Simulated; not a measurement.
# Glassy Ba4.1Hf30.6O65.3 (121 atoms): cheaper and dearer calculations compared, part 3 of 3

Aim: see how far forces, energy, pressure and gap of glassy Ba4.1Hf30.6O65.3 (121 atoms) move when the settings change, and what each change costs. A setting counts as converged where the r.m.s. difference of forces stays under 1 % of the r.m.s. force.

Kohn-Sham DFT, PBE, PAW (set soft_2), plane waves.

The cell: 5 Ba, 37 Hf and 79 O. The quench rate of 20 K/ps far exceeds what a furnace or splat quench reaches. The network of bonds at the start is that of the classical potential that made the cell. Sampling is at Γ alone, for a cell whose shortest periodic width is 12 Å. The levels lack spin–orbit coupling.

So far. Step 5 (Cutoff 300 eV): Forces differ from the reference by 37 meV/Å r.m.s., 5.7 % of their size, far over a tolerance of 1 %; the energy by +321 meV/atom, the pressure by -0.38 GPa and the gap by -0.013 eV. The setting is coarser than the default on purpose.

### Step 6. Functional LDA

LDA has no gradient correction and tends to overbind.

This step: Kohn-Sham DFT, LDA, PAW (set soft_2), plane waves.

Input file input.yaml:

```yaml
crystal:
  lattice:
    - [11.84387, 0.0, 0.0]
    - [0.0, 11.84387, 0.0]
    - [0.0, 0.0, 11.84387]
  atoms:
    [... the 121 atom lines of step 2 ...]
kpoints:
  mp_grid: { grid: [1, 1, 1] }
hamiltonian:
  xc: lda
scf:
  occupations: { method: fixed }
output:
  forces: true
  stress: true
  populations: true
  dos:
    method: { smearing: { sigma: 0.15 } }
    de: 0.1
    projected: { site_lists: { Ba: [Ba], Hf: [Hf], O: [O] } }
  eigenvalues: true
```

Command:

```console
$ dft run input.yaml --threads 8 --pin off --max-ram 15872MiB --backend cpu --events-out ev --progress --plain --runs-dir out
```

Numbers of over 12 decimals in the logs are rounded to 6 here.

What it wrote:

```text
[...]
Crystal: 121 atoms, lattice volume = 1661.426 Å³
Basis set: ecut = 420 eV, 32423 PW (Γ)
Bands: 892, of which v1, the nominal top of the filled ones, is band 743 counted from 1 (742 counted from 0)
Symmetry: 1 space group operations
[...]
k-points: 1
[...]
SCF iter   1: F=—  HF=-645608.627292 eV  |F-HF|=—  |Δ(HF+E_count)|=         —  Δρ=1.81e-2  dr2=5.30e0  ethr=1.77e-3  ⟨swp⟩=4.0  Hψ=2712  notcnv=0  defer=147
[...]
SCF iter  10: F=—  HF=-645607.377638 eV  |F-HF|=—  |Δ(HF+E_count)|=   1.53e-7  Δρ=2.78e-6  dr2=1.92e-7  ethr=1.37e-10  ⟨swp⟩=2.0  Hψ=1337  notcnv=0  defer=145
SCF iter  11: F=-645607.377638 eV  HF=-645607.377638 eV  |F-HF|=7.28e-8  |Δ(HF+E_count)|=   3.98e-8  Δρ=2.31e-6  dr2=8.41e-8  ethr=6.73e-12  ⟨swp⟩=14.0  Hψ=5315  notcnv=0
SCF 1 converged in 11 iterations: F = -645607.377638 eV  dr2 = 8.41e-8
[...]
SCF converged after 11 iterations
Free energy (F): -645607.377638 eV
[...]
Internal energy: -645607.377638 eV  (E = F + TS)
E sigma→0 (E₀):  -645607.377638 eV
Fermi energy:    11.337163 eV
[...]
Σ components = -645607.377638   (vs F -645607.377638, Δ=0.00e0)
--- Forces (eV/Å), atoms counted from 1 ---
  atom   1  Ba    -0.82420164     0.23043051    -0.20450256
  atom   2  Ba    -0.64813478     0.71861893     0.76898599
  atom   3  Ba     0.74881060     0.56483096    -0.13915153
  atom   4  Ba    -0.54340545     0.26313564    -0.27222914
[...]
atom 121  O      0.25755406     1.18028455     0.28760132
  max |Σ_I F_I| component: 6.42e-5 eV/Å
--- Stress (GPa, compression-positive) ---
      -12.197286       1.082724      -0.121661
        1.082724     -13.936260       2.350416
       -0.121661       2.350416     -14.275022
  P = ⅓ Tr σ = -13.4695 GPa (-134.695 kbar)
--- Band table (eV) ---
[...]
--- Löwdin populations: 121 sites ---
  site symbol       q [e]
     0     Ba      8.1973
     1     Ba      8.1933
     2     Ba      8.1915
[...]
120      O      6.6729
  spilling = 0.003506 (of n_electrons = 1486.000000)
```

Elapsed: 61 s, on 8 threads of Intel Xeon at 2.70GHz, shared host; peak memory 3.5 GiB.

Forces differ from the reference by 141 meV/Å r.m.s., 22 % of their size; the pressure by -11 GPa and the gap by -0.15 eV.

### Step 7. Other settings

Changed here: hamiltonian.hubbard.double_counting = "fll" and hamiltonian.hubbard.sites = [{"species": "Hf", "l": "d", "u_eff": 2.0}].

This step: Kohn-Sham DFT, PBE+U, PAW (set soft_2), plane waves.

input.yaml, the sections that differ from step 6:

```yaml
hamiltonian:
  xc: pbe
  hubbard: { sites: [{ species: Hf, l: d, u_eff: 2.0 }], double_counting: fll }
output:
  forces: true
  stress: true
  populations: intrinsic
  dos:
    method: { smearing: { sigma: 0.08 } }
    de: 0.1
    projected: { site_lists: { Ba: [Ba], Hf: [Hf], O: [O] } }
  eigenvalues: true
# crystal, kpoints, scf: as in step 6
```

What it wrote:

```text
Ba: projections on atomic orbitals take those of the free atom [Kr 4d10] 5s2 5p6 6s2, of charge +0.00 (hamiltonian.pseudopotentials.projection_atoms); the dataset's partial waves leave at most 9.7e-6 of an orbital's norm unspanned inside its sphere
Hf: projections on atomic orbitals take those of the free atom [Kr 4d10] 4f14 5s2 5p6 5d2 6s2, of charge +0.00 (hamiltonian.pseudopotentials.projection_atoms); the dataset's partial waves leave at most 4.9e-5 of an orbital's norm unspanned inside its sphere
O: projections on atomic orbitals take those of the free atom [He] 2s2 2p4, of charge +0.00 (hamiltonian.pseudopotentials.projection_atoms); the dataset's partial waves leave at most 1.9e-8 of an orbital's norm unspanned inside its sphere
[...]
Crystal: 121 atoms, lattice volume = 1661.426 Å³
Basis set: ecut = 420 eV, 32423 PW (Γ), exchange–correlation on 160×160×160 points (8 copies of the dense FFT grid, shifted against one another)
Bands: 892, of which v1, the nominal top of the filled ones, is band 743 counted from 1 (742 counted from 0)
Symmetry: 1 space group operations
[...]
k-points: 1
[...]
SCF iter   1: F=—  HF=-656421.739216 eV  |F-HF|=—  |Δ(HF+E_count)|=         —  Δρ=7.43e-2  dr2=8.30e1  ethr=3.10e-3  ⟨swp⟩=5.0  Hψ=2724  notcnv=0  defer=142
[...]
SCF iter  14: F=—  HF=-656400.109742 eV  |F-HF|=—  |Δ(HF+E_count)|=   3.12e-7  Δρ=3.27e-6  dr2=1.68e-7  ethr=6.73e-12  ⟨swp⟩=14.0  Hψ=5888  notcnv=0
SCF iter  15: F=-656400.109742 eV  HF=-656400.109742 eV  |F-HF|=1.48e-8  |Δ(HF+E_count)|=   7.33e-9  Δρ=1.23e-6  dr2=3.10e-8  ethr=6.73e-12  ⟨swp⟩=4.0  Hψ=3101  notcnv=0
SCF 1 converged in 15 iterations: F = -656400.109742 eV  dr2 = 3.10e-8
[...]
SCF converged after 15 iterations
Free energy (F): -656400.109742 eV
[...]
Internal energy: -656400.109742 eV  (E = F + TS)
E sigma→0 (E₀):  -656400.109742 eV
Fermi energy:    11.939647 eV
[...]
Σ components = -656400.109742   (vs F -656400.109742, Δ=0.00e0)
--- Forces (eV/Å), atoms counted from 1 ---
  atom   1  Ba    -0.84446524     0.20564595    -0.28389649
  atom   2  Ba    -0.74298508     0.72606573     0.79552919
  atom   3  Ba     0.78803143     0.60927566    -0.12125852
  atom   4  Ba    -0.59337926     0.31133616    -0.26512417
[...]
atom 121  O      0.73574417     1.14962810     0.12911619
  max |Σ_I F_I| component: 4.05e-5 eV/Å
--- Stress (GPa, compression-positive) ---
        0.213716       1.097387       0.146714
        1.097387      -1.522399       2.353074
        0.146714       2.353074      -1.661085
  P = ⅓ Tr σ = -0.9899 GPa (-9.899 kbar)
--- Band table (eV) ---
[...]
Occupation matrices written to <dir>
--- intrinsic populations: 121 sites ---
  site symbol       q [e]
     0     Ba      8.1899
     1     Ba      8.1856
     2     Ba      8.1836
[...]
120      O      6.8063
  spilling = 0.000000 (of n_electrons = 1486.000000)
```

Elapsed: 87 s, on 8 threads; peak memory 3.9 GiB.

Forces differ from the reference by 48 meV/Å r.m.s., 7.4 % of their size; the pressure by +1.9 GPa and the gap by +0.11 eV.

### Step 8. All settings compared

Each row is set against the plane-wave reference (Kohn-Sham DFT, PBE, PAW (set soft_2), plane waves; r.m.s. force component 0.648 eV/Å). Energies are set beside the reference only for runs with its functional, potentials and electron count. The program adds a Pulay correction for the finite basis to its stress, so pressure follows the cutoff otherwise than in a code without one. Times are for 8 threads of Intel Xeon at 2.70GHz, shared host. The reference's time includes ELF and grids, which some other runs skip.

```
                                                                                                                    run  Δ force, r.m.s. (meV/Å)  share of r.m.s. force (%)  Δ energy (meV/atom)  Δ pressure (GPa)  Δ gap (eV)  cycles     time  host memory (GiB)
                                                                                                              reference                        -                          -                    -                 -           -      11     80 s                3.7
                                                                          charge -1 (smearing 0.025 eV, spin polarised)                      116                       17.9                    -                 -           -      19  2.8 min                6.5
                                                                                                          cutoff 250 eV                      119                       18.3                 1461             0.351     -0.0377      12     37 s                2.2
                                                                                                          cutoff 300 eV                     36.8                       5.68                  321            -0.380     -0.0128      11     45 s                2.6
                                                                                                         functional LDA                      141                       21.7                    -             -10.6      -0.148      11     61 s                3.5
hamiltonian.hubbard.double_counting = "fll" and hamiltonian.hubbard.sites = [{"species": "Hf", "l": "d", "u_eff": 2.0}]                     47.7                       7.36                    -              1.91       0.105      15     87 s                3.9
```

### Step 9. What the reference run shows

The comparisons rest on this run, so its electronic structure is set out here.

Length of the force by element:

```
element  coordination  atoms  mean length of the force (eV/Å)  spread  least  most
     Ba           all      5                             1.12   0.367  0.692  1.73
     Hf           all     37                             1.39   0.666  0.257  3.46
      O           all     79                            0.782   0.333  0.115  2.13
```

Löwdin charges by element (they lack the spilled electrons, 0.042 e an atom on average):

```
element  coordination  atoms  mean charge (e)  spread   least    most
     Ba           all      5             1.81  0.0077    1.80    1.82
     Hf           all     37             1.42  0.0577    1.30    1.54
      O           all     79           -0.715  0.0509  -0.887  -0.629
```

Density of states as counts of states in windows of 1 eV (from the Fermi level), total and the larger projections:

```
from (eV)  to (eV)  total    O p  Hf d
      -10       -9   14.8    0.1   0.0
       -9       -6    0.0    0.0   0.0
       -6       -5   19.3   13.4   4.1
       -5       -4   76.8   54.3  17.5
       -4       -3  102.7   77.8  19.3
       -3       -2  100.8   83.4  12.1
       -2       -1  112.4  100.5   7.5
       -1        0   60.6   56.1   2.7
        0        1    1.4    1.3   0.1
        1        2    0.0    0.0   0.0
        2        3    0.1    0.0   0.0
        3        4   28.5    3.0  21.4
        4        5   76.8    9.0  58.8
```

With fixed occupations the program's Fermi level is the highest filled level; weight inside the gap is the broadening of levels at its edges.

Between -26 and -10 eV lie 699 more states.

The stored curve holds about 1188 of the 1486 electrons; the rest, give or take the few that broadening carries across the Fermi level, lie in deeper levels below its range.

The levels nearest the highest filled one (over half full), pooled over k-points and spins:

```
level less the highest filled one (eV)  occupation
                                -0.311           2
                                -0.234           2
                                -0.202           2
                                -0.132           2
                               -0.0989           2
                                     0           2
                                  3.23           0
                                  3.24           0
                                  3.44           0
                                  3.51           0
                                  3.57           0
                                  3.60           0
```

Electrostatic potential energy in the ac plane at fractional y = 0.112, with atoms of Ba and Hf and O within 0.2 Å of it. With pseudopotentials it is smooth inside the atoms' cores, unlike the true potential.

Ten even steps from '0' (-28 eV) to '9' (18 eV), each cell a mean:
```
997300015720058888999999999999999
887300015862379999999999989888899
247642257899999999999999646766775
469887789999999999876678657765676
999999999999999998741126899887889
999999999888899998620004799999999
999999987667889998741126899998999
999899874223688999876678999987899
886589851001478999999999999987666
588899862102578999999999999974101
379999986546789999999999999862000
579999998888999999998888986774101
899999999744799999887667710177666
999999999300489998777667730289889
999988999622689999888778998999999
998655789988889999999999999999999
975201258999999999999999999986689
873000047899999999999999999940039
974100157999999999999988666751159
987433578999999999999974101477899
998888899999999999755772010168999
999999999999998888300473000379999
999877789999998778623787545789999
998632257873478778999999888999999
```
Columns run along a (11.8 Å; values clipped at the 3rd and 97th percentile), rows up along c (11.8 Å). Atoms in or near the plane, at fractional coordinates: Ba at (0.14, 0.25), Hf at (0.77, 0.13), Hf at (0.17, 0.95), O at (0.32, 0.42), O at (0.35, 0.97), O at (0.80, 0.46), O at (0.60, 0.09), O at (0.90, 0.25).

Valence density in the ac plane at fractional y = 0.112, with atoms of Ba and Hf and O within 0.2 Å of it. It is the smooth field of the valence electrons, not physical close to the nuclei.

Values in e/Å³, 13 rows by 16 columns, each cell a mean:
```
 0  2 19 10  1  4  2  0  0  0  0  0  0  0  0  0
 2  1  3  1  0  0  0  0  0  0  0  1  2  1  1  1
 0  0  0  0  0  0  0  0  0  3  6  1  0  0  0  0
 0  0  0  0  0  0  0  0  0  3  6  1  0  0  1  0
 0  1  1  0  1  1  0  0  0  0  0  0  0  0  1  1
 1  0  0  0  1  1  0  0  0  0  0  0  0  0  5 12
 0  0  0  0  1  1  0  0  0  0  0  0  3  2  2  3
 0  0  0  0  2  4  1  0  1  1  0  0  2  2  0  0
 0  0  1  0  0  0  0  0  0  0  0  0  0  0  0  0
 0  1  1  1  0  0  0  0  0  0  0  0  0  1  5  1
 0  1  1  0  0  0  0  0  0  0  0  2  8  2  1  0
 0  0  0  0  0  0  0  0  1  4  2  4 16  2  0  0
 0  0  2  1  0  1  1  0  0  1  1  0  0  0  0  0
```
Columns run along a (11.8 Å), rows up along c (11.8 Å). Atoms in or near the plane, at fractional coordinates: Ba at (0.14, 0.25), Hf at (0.77, 0.13), Hf at (0.17, 0.95), O at (0.32, 0.42), O at (0.35, 0.97), O at (0.80, 0.46), O at (0.60, 0.09), O at (0.90, 0.25).

Mean Löwdin charges: Ba +1.81, Hf +1.42, O -0.72 e (they miss 0.34 % of the electrons, so they add up to more than the cell's charge). The largest share in the top eV of filled states is O p (94 % of the projected weight), and in the lowest eV of empty states Hf d (81 % of the projected weight).

### Step 10. Structure statistics

These statistics describe the geometry on which the runs were made.

Density 8.55 g/cm³, 13.73 Å³ an atom.

g(r), total and by pair (bins of 0.2 Å):

```
r (Å)  total   O-O  O-Hf  O-Ba  Hf-Hf  Hf-Ba  Ba-Ba
 1.90   0.14  0.00  0.35  0.00   0.00   0.00   0.00
 2.10   3.57  0.00  8.93  0.00   0.00   0.00   0.00
 2.30   0.62  0.00  1.55  0.00   0.00   0.00   0.00
 2.50   0.35  0.58  0.19  0.54   0.00   0.00   0.00
 2.70   1.11  2.17  0.13  2.54   0.00   0.00   0.00
 2.90   1.44  2.80  0.19  2.83   0.11   0.00   0.00
 3.10   1.07  1.99  0.14  2.06   0.59   0.00   0.00
 3.30   1.03  1.54  0.23  0.61   2.49   0.31   0.00
 3.50   0.75  0.64  0.66  0.68   1.42   1.76   0.00
 3.70   1.00  0.45  1.00  0.63   2.89   4.21   0.00
 3.90   0.94  0.41  1.08  0.43   2.60   2.59   0.00
 4.10   1.11  0.99  1.10  1.19   1.28   2.53   0.00
 4.30   0.92  0.82  1.11  0.73   0.58   1.18   0.00
 4.50   0.86  0.54  1.33  0.91   0.24   0.72   2.70
 4.70   0.99  0.76  1.46  0.68   0.35   0.49   0.00
 4.90   1.10  1.04  1.31  1.58   0.36   0.44   4.40
 5.10   1.02  1.09  1.13  0.90   0.48   0.56   2.06
 5.30   1.19  1.48  0.92  1.67   0.92   0.51   0.00
 5.50   1.00  1.30  0.71  1.39   0.76   0.58   0.00
 5.70   1.07  1.27  0.83  1.13   1.25   0.99   0.00
```

Bonds by pair of elements; cutoffs follow the first minimum of g(r), held within bounds set by covalent radii, and pairs that aren't listed don't count as bonded:

```
pair A-B  cutoff (Å)  bonds  mean length (Å)  spread (Å)  shortest (Å)  B about A  A about B
    O-Hf        2.82    226             2.15       0.126          1.98       2.86       6.11
    O-Ba        3.29     40             2.89       0.203          2.47      0.506          8
```

The cutoff for O-Ba falls short of the minimum of g(r), so counts run low and odd coordinations can be artefacts.

How many atoms have how many bonded neighbours:

```
element  mean  2   3   4  5   6  7  8  9  10
     Ba     8  0   0   0  1   0  0  2  1   1
     Hf  6.11  0   0   0  2  29  6  0  0   0
      O  3.37  2  47  29  1   0  0  0  0   0
```

First main peaks of g(r), for some of the pairs, lie near 2.9 Å (O-O), 2.1 Å (O-Hf), 2.8 Å (O-Ba) and 3.7 Å (Hf-Ba).

Local excerpt of 10 atoms (numbers count through the whole input) about Hf7, which bears the longest force; x, y, z are measured from there.

```
atom      x      y      z  distance (Å)  bonds  Löwdin charge (e)     Fx     Fy  Fz (eV/Å)
 Hf7   0.00   0.00   0.00          0.00      6               1.41   2.28  -1.45       2.17
O117   0.41   0.96   1.71          2.00      3              -0.68   0.02   0.59       0.35
 O71  -0.88  -0.38  -1.83          2.07      3              -0.65   0.20   0.59      -0.06
 O74   0.29  -1.79   1.02          2.08      3              -0.74  -0.33   0.23       0.55
 O54  -2.14   0.03   0.36          2.17      4              -0.76  -0.55   0.61       0.11
 O47  -0.39   1.98  -0.79          2.17      3              -0.71  -0.82   0.65      -0.28
 O98   2.10  -0.45  -0.59          2.23      4              -0.74   0.04   0.71       0.23
Hf36  -2.29   1.16  -1.49          2.97      6               1.39   0.70  -0.21      -1.30
 O86   2.44   2.53  -0.42          3.54      3              -0.68  -0.09   0.07       0.00
Hf21  -3.13  -1.68   1.05          3.71      6               1.44   0.03  -1.42      -0.02
```

The column of bonds counts only the pairs O-Hf within 2.82 Å, O-Ba within 3.29 Å; other neighbours, such as metal atoms beside each other in a compound, aren't counted, and periodic images can show an atom twice.

### Step 11. Results

```json
{
  "free energy per atom": "-5425.3030 eV/atom",
  "pressure": "-2.896 GPa",
  "r.m.s. force component": "0.6479 eV/Å",
  "gap (highest filled to lowest empty level)": "3.232 eV",
  "wall time of the 6 DFT runs": "7.9 min"
}
```

In words: No finished run tests a higher cutoff or a denser k-mesh on its own, so convergence there is open. Of the numerical variants, cutoff 300 eV (5.7 %) and cutoff 250 eV (18 %) lie over 1 %. The change to functional LDA moves the forces by 141 meV/Å r.m.s. (22 %). Left aside here: hamiltonian.hubbard.double_counting = "fll" and hamiltonian.hubbard.sites = [{"species": "Hf", "l": "d", "u_eff": 2.0}] (48 meV/Å).

In the run with charge -1 (smearing 0.025 eV, spin polarised): the cell holds a total moment of 0.992 μB. In the reference run: between filled and empty levels lie 3.23 eV (at Γ alone); a semilocal functional tends to put such gaps too low. In a disordered cell it changes from sample to sample, and tail or defect levels can set it.

What to keep in mind: In the spin-polarised runs the search for a state of lower energy was switched off. The force components of 0.65 eV/Å r.m.s. come partly from thermal motion and partly from the difference between the classical potential and DFT. The pressure of -2.9 GPa is that of one thermal frame, in which the classical model's bond lengths enter as well as the volume, without the kinetic term. Charged cells carry a uniform neutralising background, with no correction for images.

Calculation beside experiment:

```
             quantity  measured  this cell  difference  method of the measurement
nearest Hf–O distance    2.08 Å     2.12 Å      +1.9 %                  EXAFS fit
```

The cell differs from the measured distances by up to 1.9 %. Distances of this cell are positions of the first main peak of g(r), or bond means where the peak is narrow; means over all bonds within a cutoff lie farther out for broad shells. The network comes from the model that made the cell; DFT did not move the atoms, so distances and counts test that model.

[Logs are printed without paths, hosts, clocks, repeated set-up lines and the standing remarks that a program may print on its own settings, such as how far it seeks lower states.]

[Hosts, paths, dates, database ids (printed as entryN), source tags and the programs' standing remarks are cut or masked in the printed files.]
